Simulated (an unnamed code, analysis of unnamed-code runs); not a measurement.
## A hop of H in VO2F (Cc), charge 0

How high is the barrier when H changes place in VO2F (Cc)? The case: H transfer from O to F, charge 0, in a cell of 64 host atoms with 1 H put in.

Program: the unnamed code. Level of theory: plane-wave PAW DFT, PBEsol; relaxation of all atoms of a defect supercell. Results are calculated unless marked as measured.

**1. The starting structure**

The cell holds 65 atoms: 16 V, 32 O, 16 F and 1 H. Its edges and angles: a = 10.495 Å, b = 10.495 Å, c = 10.355 Å, α = 119.4°, β = 119.4°, γ = 58.5°. It derives from VO2F (space group Cc). Nearest the centre at fractional (0.375, 0.668, 0.554): H65 at 0.32 Å, F32 at 0.95 Å, V17 at 1.47 Å, O30 at 1.63 Å, O19 at 2.29 Å, O61 at 2.36 Å, F23 at 2.71 Å, V26 at 2.71 Å.

The cell's shortest repeat is 10.3 Å.

**2. Relaxation of the start point, charge 0**

The ends come first: from an unrelaxed start the top is counted from too high an energy, and the barrier comes out too low. Small random displacements break the symmetry of the ideal sites, so that the defect can distort if it gains by it. The cell holds an odd number of electrons, so the run is spin-polarised with the moment held at 1 μB.

File q0_M1.start/input.yaml:

```yaml
crystal:
  lattice:
    - [9.15811721, -5.12579026, -0.00148872]
    - [9.15811721, 5.12579026, -0.00148872]
    - [-5.81980388, 0.0, 8.56431615]
  atoms:
    - { symbol: V, position: [0.3832667, 0.11781643, 0.39800985] }
    - { symbol: V, position: [0.11781643, 0.3832667, 0.14800985] }
    - { symbol: O, position: [0.24531322, 0.04912052, 0.30480815] }
    - { symbol: O, position: [-0.0050423, 0.51633816, 0.27920869] }
    - { symbol: O, position: [0.04912052, 0.24531322, 0.05480815] }
    - { symbol: O, position: [0.51633816, -0.0050423, 0.02920869] }
    - { symbol: F, position: [0.27095315, 0.30101862, 0.33614931] }
    - { symbol: F, position: [0.30101862, 0.27095315, 0.08614931] }
    - { symbol: V, position: [0.3832667, 0.11781643, 0.89800985] }
    - { symbol: V, position: [0.11781643, 0.3832667, 0.64800985] }
    - { symbol: O, position: [0.24531322, 0.04912052, 0.80480815] }
    - { symbol: O, position: [-0.0050423, 0.51633816, 0.77920869] }
    - { symbol: O, position: [0.04912052, 0.24531322, 0.55480815] }
    - { symbol: O, position: [0.51633816, -0.0050423, 0.52920869] }
    - { symbol: F, position: [0.27095315, 0.30101862, 0.83614931] }
    - { symbol: F, position: [0.30101862, 0.27095315, 0.58614931] }
    - { symbol: V, position: [0.3832667, 0.61781643, 0.39800985] }
    - { symbol: V, position: [0.11781643, 0.8832667, 0.14800985] }
    - { symbol: O, position: [0.24531322, 0.54912052, 0.30480815] }
    - { symbol: O, position: [-0.0050423, 1.01633816, 0.27920869] }
    - { symbol: O, position: [0.04912052, 0.74531322, 0.05480815] }
    - { symbol: O, position: [0.51633816, 0.4949577, 0.02920869] }
    - { symbol: F, position: [0.27095315, 0.80101862, 0.33614931] }
    - { symbol: F, position: [0.30101862, 0.77095315, 0.08614931] }
    - { symbol: V, position: [0.3832667, 0.61781643, 0.89800985] }
    - { symbol: V, position: [0.11781643, 0.8832667, 0.64800985] }
    - { symbol: O, position: [0.24531322, 0.54912052, 0.80480815] }
    - { symbol: O, position: [-0.0050423, 1.01633816, 0.77920869] }
    - { symbol: O, position: [0.04912052, 0.74531322, 0.55480815] }
    - { symbol: O, position: [0.51633816, 0.4949577, 0.52920869] }
    - { symbol: F, position: [0.27095315, 0.80101862, 0.83614931] }
    - { symbol: F, position: [0.30101862, 0.77095315, 0.58614931] }
    - { symbol: V, position: [0.8832667, 0.11781643, 0.39800985] }
    - { symbol: V, position: [0.61781643, 0.3832667, 0.14800985] }
    - { symbol: O, position: [0.74531322, 0.04912052, 0.30480815] }
    - { symbol: O, position: [0.4949577, 0.51633816, 0.27920869] }
    - { symbol: O, position: [0.54912052, 0.24531322, 0.05480815] }
    - { symbol: O, position: [1.01633816, -0.0050423, 0.02920869] }
    - { symbol: F, position: [0.77095315, 0.30101862, 0.33614931] }
    - { symbol: F, position: [0.80101862, 0.27095315, 0.08614931] }
    - { symbol: V, position: [0.8832667, 0.11781643, 0.89800985] }
    - { symbol: V, position: [0.61781643, 0.3832667, 0.64800985] }
    - { symbol: O, position: [0.74531322, 0.04912052, 0.80480815] }
    - { symbol: O, position: [0.4949577, 0.51633816, 0.77920869] }
    - { symbol: O, position: [0.54912052, 0.24531322, 0.55480815] }
    - { symbol: O, position: [1.01633816, -0.0050423, 0.52920869] }
    - { symbol: F, position: [0.77095315, 0.30101862, 0.83614931] }
    - { symbol: F, position: [0.80101862, 0.27095315, 0.58614931] }
    - { symbol: V, position: [0.8832667, 0.61781643, 0.39800985] }
    - { symbol: V, position: [0.61781643, 0.8832667, 0.14800985] }
    - { symbol: O, position: [0.74531322, 0.54912052, 0.30480815] }
    - { symbol: O, position: [0.4949577, 1.01633816, 0.27920869] }
    - { symbol: O, position: [0.54912052, 0.74531322, 0.05480815] }
    - { symbol: O, position: [1.01633816, 0.4949577, 0.02920869] }
    - { symbol: F, position: [0.77095315, 0.80101862, 0.33614931] }
    - { symbol: F, position: [0.80101862, 0.77095315, 0.08614931] }
    - { symbol: V, position: [0.8832667, 0.61781643, 0.89800985] }
    - { symbol: V, position: [0.61781643, 0.8832667, 0.64800985] }
    - { symbol: O, position: [0.74531322, 0.54912052, 0.80480815] }
    - { symbol: O, position: [0.4949577, 1.01633816, 0.77920869] }
    - { symbol: O, position: [0.54912052, 0.74531322, 0.55480815] }
    - { symbol: O, position: [1.01633816, 0.4949577, 0.52920869] }
    - { symbol: F, position: [0.77095315, 0.80101862, 0.83614931] }
    - { symbol: F, position: [0.80101862, 0.77095315, 0.58614931] }
    - { symbol: H, position: [0.398915, 0.631716, 0.553669] }
basis:
  ecutwfc: 420
  xc_grid: 2
hamiltonian:
  xc: pbesol
kpoints:
  mp_grid: { grid: [1, 1, 1], shift: [0.25, 0.25, 0.25] }
magnetization:
  spin_polarized: true
  initial_magnetization: 1
  spin_locking: { lock_magnetization: hard }
scf:
  occupations: { method: fixed }
  max_iter: 120
output:
  forces: true
relax:
  f_tol: 0.02
  max_steps: 70
  random_displacement: { amplitude: 0.03, seed: 1622 }
```

Started as:

```bash
dft run input.yaml --threads 32 --pin off --max-ram 84787MiB --backend cuda --events-out ev --progress --plain --runs-dir out --max-vram 78GiB
```

Numbers of over 12 decimals in the logs are rounded to 6 here.

Log:

```text
[... repeated set-up lines and file paths are left out, and long positions are rounded to six places ...]
The last accepted step is kept in <dir> (removed where the run ends without a failure and the disk answers)
Engine: dft, aarch64-unknown-linux-gnu
Pseudopotentials: kind: paw
Pseudopotential: V, paw, valence charge 13, recommended cutoff 420 eV (normal), V.paw
Pseudopotential: O, paw, valence charge 6, recommended cutoff 420 eV (normal), O.paw
Pseudopotential: F, paw, valence charge 7, recommended cutoff 420 eV (normal), F.paw
Pseudopotential: H, paw, valence charge 1, recommended cutoff 420 eV (normal), H.paw
Functional definition: PBEsol
  exchange = pbesol_x
  correlation = pbesol_c
[...]
Crystal: 65 atoms, lattice volume = 803.974 Å³
Basis set: ecut = 420 eV, 15717 PW (Γ), exchange–correlation on 144×144×144 points (8 copies of the dense FFT grid, shifted against one another)
Bands: 322, of which v1, the nominal top of the filled ones, is band 257 counted from 1 (256 counted from 0)
Symmetry: 1 space group operations
k-points: 1
Non-local potential: V, projectors of the file, l = 0: 3, l = 1: 2, l = 2: 3, l = 3: 1
Non-local potential: O, projectors of the file, l = 0: 2, l = 1: 2, l = 2: 1
Non-local potential: F, projectors of the file, l = 0: 2, l = 1: 2, l = 2: 1
Non-local potential: H, projectors of the file, l = 0: 2, l = 1: 1
PAW form: soft (Blöchl's): semilocal exchange-correlation on the pseudo side does not see the compensation charge
PAW frozen core: V, regenerated for the run's functional, and the local potential with it (the file was generated under x = pbe(κ = 0.804, μ = 0.219515), c = pbe(β = 0.066725))
PAW frozen core: O, regenerated for the run's functional, and the local potential with it (the file was generated under x = pbe(κ = 0.804, μ = 0.219515), c = pbe(β = 0.066725))
PAW frozen core: F, regenerated for the run's functional, and the local potential with it (the file was generated under x = pbe(κ = 0.804, μ = 0.219515), c = pbe(β = 0.066725))
PAW one-centre angular grid: V, 590 points (default); XC on 64 Gauss nodes
PAW one-centre angular grid: O, 110 points (default); XC on 64 Gauss nodes
PAW one-centre angular grid: F, 110 points (default); XC on 64 Gauss nodes
PAW one-centre angular grid: H, 110 points (default); XC on 64 Gauss nodes
Initial density: superposition of atomic densities (chi_scale 0.1, normalization cell, long waves kept (reshape's long-wave potential 0.09 eV rms))
Starting moments: Σ|m| = 1 μB on 65 of 65 sites
Initial wavefunctions: pseudopotential atomic-orbital guess
[...]
Functional: x = pbesol(κ = 0.804, μ = 0.123457), c = pbesol(β = 0.046)
SCF iter   1: F=—  HF=-77102.985451 eV  |F-HF|=—  |Δ(HF+E_count)|=         —  Δρ=2.23e-1 (↑2.22e-1 ↓2.23e-1)  dr2=2.06e3  dr2_m=2.34e-2  M=1.000 μB ∫|m|=1.014 μB  β_m=0.30  ethr=3.10e-3  ⟨swp⟩=4.0  Hψ=1796  notcnv=0  defer=118
preconditioner: auto → Resta (q_TF=auto, 2.531 Å⁻¹)  ε∞=7.8  [insulator: Δε(μ)=0.045 eV  Ē_g=9.826 eV  n_scr=210 (ndim 8)  ℏωp=25.7 eV  f_vac=0.095  ε∞_Penn≈7.8]
spin=Collinear: Resta preconditioning applied to the charge; magnetization (m = ρ↑ − ρ↓) channel mixes plain (no charge-response kernel on spin).
SCF iter   2: F=—  HF=-77018.165452 eV  |F-HF|=—  |Δ(HF+E_count)|=    8.48e1  Δρ=1.03e-1 (↑1.00e-1 ↓1.03e-1)  dr2=2.53e2  dr2_m=2.02e-1  M=1.000 μB ∫|m|=1.066 μB  β_m=0.27  ethr=3.10e-3  ⟨swp⟩=4.0  Hψ=1620  notcnv=0  defer=120
[...]
SCF iter  18: F=-76962.921844 eV  HF=-76962.921843 eV  |F-HF|=4.32e-7  |Δ(HF+E_count)|=   4.69e-6  Δρ=5.10e-6 (↑4.96e-6 ↓5.10e-6)  dr2=8.75e-7  dr2_m=4.54e-9  M=1.000 μB ∫|m|=1.249 μB  ethr=1.95e-9  ⟨swp⟩=2.0  Hψ=1743  notcnv=0
SCF 1 converged in 18 iterations: F = -76962.921844 eV  dr2 = 8.75e-7
  greatest PAW one-centre occupation: 1.000 electrons in one spin orbital (limit 2), on the V atom at site 40 (counted from 0), in its partial waves of l = 0
relax step   1: F+E_penalty+E_count = -76962.92184361 eV  Δ(F+E_penalty+E_count) = +0.000e0 eV  max|allowed force component| = 7.104e0 eV/Å  Δτ_max = 0.0000 Å  (18 SCF iters, dr2 threshold 1.00e-5 eV, accepted)
[... the SCF cycles and remarks between the steps are left out from here to the last step ...]
relax step   4: F+E_penalty+E_count = -76966.21374943 eV  Δ(F+E_penalty+E_count) = -3.105e-1 eV  max|allowed force component| = 1.591e0 eV/Å  Δτ_max = 0.1809 Å  (10 SCF iters, dr2 threshold 1.00e-4 eV, accepted)
relax step   9: F+E_penalty+E_count = -76966.65468563 eV  Δ(F+E_penalty+E_count) = -2.739e-2 eV  max|allowed force component| = 1.955e-1 eV/Å  Δτ_max = 0.0406 Å  (9 SCF iters, dr2 threshold 5.63e-6 eV, accepted)
relax step  14: F+E_penalty+E_count = -76966.81207411 eV  Δ(F+E_penalty+E_count) = -6.524e-2 eV  max|allowed force component| = 1.363e-1 eV/Å  Δτ_max = 0.1000 Å  (16 SCF iters, accepted)
relax step  19: F+E_penalty+E_count = -76966.86933721 eV  Δ(F+E_penalty+E_count) = -1.929e-2 eV  max|allowed force component| = 6.216e-1 eV/Å  Δτ_max = 0.1336 Å  (7 SCF iters, dr2 threshold 1.00e-4 eV, accepted)
[...]
SCF 22 converged in 8 iterations: F = -76966.893018 eV  dr2 = 2.38e-5
[...]
relax step  24: F+E_penalty+E_count = -76966.89426708 eV  Δ(F+E_penalty+E_count) = +1.338e-3 eV  max|allowed force component| = 1.160e-1 eV/Å  Δτ_max = 0.0241 Å  (11 SCF iters, dr2 threshold 1.91e-6 eV, rejected (line search))
[...]
SCF 27 converged in 9 iterations: F = -76966.898002 eV  dr2 = 4.65e-8
[...]
- { symbol: F, position: [0.302040, 0.260111, 0.085325] }
    - { symbol: V, position: [0.383132, 0.116988, 0.893329] }
    - { symbol: V, position: [0.116919, 0.384029, 0.643890] }
    - { symbol: O, position: [0.251076, 0.040315, 0.800210] }
    - { symbol: O, position: [-0.006133, 0.523551, 0.775841] }
    - { symbol: O, position: [0.040999, 0.251800, 0.555144] }
    - { symbol: O, position: [0.524046, -0.003287, 0.526651] }
    - { symbol: F, position: [0.263160, 0.302003, 0.837575] }
    - { symbol: F, position: [0.301034, 0.262910, 0.586050] }
    - { symbol: V, position: [0.384109, 0.617269, 0.399022] }
    - { symbol: V, position: [0.112016, 0.888995, 0.160852] }
    - { symbol: O, position: [0.252724, 0.539500, 0.299461] }
    - { symbol: O, position: [0.020089, 0.993744, 0.305889] }
    - { symbol: O, position: [0.040845, 0.752078, 0.052452] }
    - { symbol: O, position: [0.491831, 0.520073, 0.054875] }
    - { symbol: F, position: [0.300175, 0.763811, 0.293731] }
    - { symbol: F, position: [0.264687, 0.798488, 0.042788] }
    - { symbol: V, position: [0.384660, 0.615352, 0.913429] }
    - { symbol: V, position: [0.111630, 0.887793, 0.654287] }
    - { symbol: O, position: [0.251193, 0.540656, 0.801411] }
    - { symbol: O, position: [0.030295, 0.987602, 0.807642] }
    - { symbol: O, position: [0.039222, 0.751742, 0.548972] }
    - { symbol: O, position: [0.480073, 0.550675, 0.578715] }
    - { symbol: F, position: [0.308047, 0.752496, 0.782295] }
    - { symbol: F, position: [0.258107, 0.803960, 0.539373] }
    - { symbol: V, position: [0.881191, 0.118458, 0.408379] }
    - { symbol: V, position: [0.619654, 0.380733, 0.156382] }
    - { symbol: O, position: [0.746227, 0.045316, 0.300499] }
    - { symbol: O, position: [0.524335, 0.491271, 0.309616] }
    - { symbol: O, position: [0.543802, 0.248261, 0.053577] }
    - { symbol: O, position: [0.993050, 0.024347, 0.057200] }
    - { symbol: F, position: [0.800015, 0.267382, 0.297878] }
    - { symbol: F, position: [0.764747, 0.297137, 0.043498] }
    - { symbol: V, position: [0.891382, 0.110835, 0.909224] }
    - { symbol: V, position: [0.621568, 0.380381, 0.668359] }
    - { symbol: O, position: [0.754818, 0.039205, 0.801240] }
    - { symbol: O, position: [0.529428, 0.484874, 0.807805] }
    - { symbol: O, position: [0.539928, 0.253407, 0.549003] }
    - { symbol: O, position: [0.985448, 0.027756, 0.555973] }
    - { symbol: F, position: [0.804469, 0.258838, 0.790964] }
    - { symbol: F, position: [0.754911, 0.306875, 0.542199] }
    - { symbol: V, position: [0.883447, 0.617976, 0.393722] }
    - { symbol: V, position: [0.616898, 0.882568, 0.143028] }
    - { symbol: O, position: [0.749613, 0.543581, 0.302673] }
    - { symbol: O, position: [0.491081, 1.021041, 0.272750] }
    - { symbol: O, position: [0.542659, 0.748450, 0.051642] }
    - { symbol: O, position: [1.024553, 0.494130, 0.026495] }
    - { symbol: F, position: [0.761696, 0.802830, 0.335681] }
    - { symbol: F, position: [0.802346, 0.764092, 0.087997] }
    - { symbol: V, position: [0.885043, 0.618748, 0.895477] }
    - { symbol: V, position: [0.618264, 0.885866, 0.644764] }
    - { symbol: O, position: [0.753391, 0.541976, 0.806776] }
    - { symbol: O, position: [0.494379, 1.023988, 0.776010] }
    - { symbol: O, position: [0.540626, 0.754647, 0.551989] }
    - { symbol: O, position: [1.021322, 0.492913, 0.524048] }
    - { symbol: F, position: [0.762109, 0.802176, 0.836275] }
    - { symbol: F, position: [0.802143, 0.762770, 0.586145] }
    - { symbol: H, position: [0.423372, 0.636044, 0.655049] }
```

Run time: 24 s. Hardware: 1 × NVIDIA GB200 with 32 threads of Arm Neoverse V2, shared host; peak memory 1.5 GiB.

Relaxation path (22 of 28):

| step | energy less that of the first step (eV) | largest force component (eV/Å) |
| --- | --- | --- |
| 1 | 0.0000 | 7.1035 |
| 2 | -1.5975 | 4.1694 |
| 4 | -3.2919 | 1.5913 |
| 5 | -3.5199 | 1.0195 |
| 6 | -3.5452 | 1.9154 |
| 7 | -3.6423 | 0.2944 |
| 9 | -3.7328 | 0.1955 |
| 10 | -3.7620 | 0.3714 |
| 11 | -3.7948 | 0.6548 |
| 13 | -3.8111 | 0.7933 |
| 14 | -3.8902 | 0.1363 |
| 15 | -3.9007 | 0.0903 |
| 16 | -3.9055 | 0.1581 |
| 18 | -3.9282 | 0.7685 |
| 19 | -3.9475 | 0.6216 |
| 20 | -3.9659 | 0.4147 |
| 22 | -3.9712 | 0.1743 |
| 23 | -3.9738 | 0.0888 |
| 24 | -3.9724 | 0.1160 |
| 25 | -3.9760 | 0.0386 |
| 27 | -3.9762 | 0.0266 |
| 28 | -3.9762 | 0.0076 |

Relaxation steps 13, 24 were tried and not accepted.

The atoms that moved most (Å, from the sites as typed, ahead of the random displacement, the mean shift of all atoms taken out):

| atom | dx | dy | dz | length |
| --- | --- | --- | --- | --- |
| H65 | -0.322 | -0.103 | 0.873 | 0.937 |
| F31 | 0.213 | -0.439 | -0.456 | 0.668 |
| O30 | -0.106 | 0.471 | 0.429 | 0.646 |
| F48 | 0.166 | 0.420 | -0.371 | 0.585 |
| F32 | 0.185 | 0.389 | -0.396 | 0.585 |
| F47 | 0.188 | -0.388 | -0.382 | 0.576 |
| F23 | 0.178 | -0.341 | -0.358 | 0.525 |
| F24 | 0.176 | 0.327 | -0.366 | 0.522 |

Neighbours of H65 at the end:

| atom | distance (Å) |
| --- | --- |
| O30 | 0.995 |
| F31 | 1.770 |
| F32 | 2.094 |
| O44 | 2.268 |
| V17 | 2.395 |
| V42 | 2.406 |
| O59 | 2.837 |
| O61 | 2.898 |
| V26 | 2.939 |

Among the atoms that came to bonding distance: O30–H65 1.00 Å (from 1.32).

Read from the output:

```
free energy                                                                                       : -76966.8981 eV
total moment                                                                                      : 1 μB
integral of the absolute spin density                                                             : 1.597 μB
spin contamination                                                                                : 0.008928
r.m.s. move of the farther half of the atoms                                                      : 0.2018 Å
largest move from the ideal geometry of this structure, a common shift of the far atoms taken out : 0.9284 Å
```

The relaxation gained 3.976 eV and ended with a largest force component of 0.0076 eV/Å.

(Part 1 of 2 ends here.)

[Logs are printed without paths, hosts, clocks, repeated set-up lines and the standing remarks that a program may print on its own settings, such as how far it seeks lower states.]

[Hosts, paths, dates, database ids (printed as entryN), source tags and the programs' standing remarks are cut or masked in the printed files.]
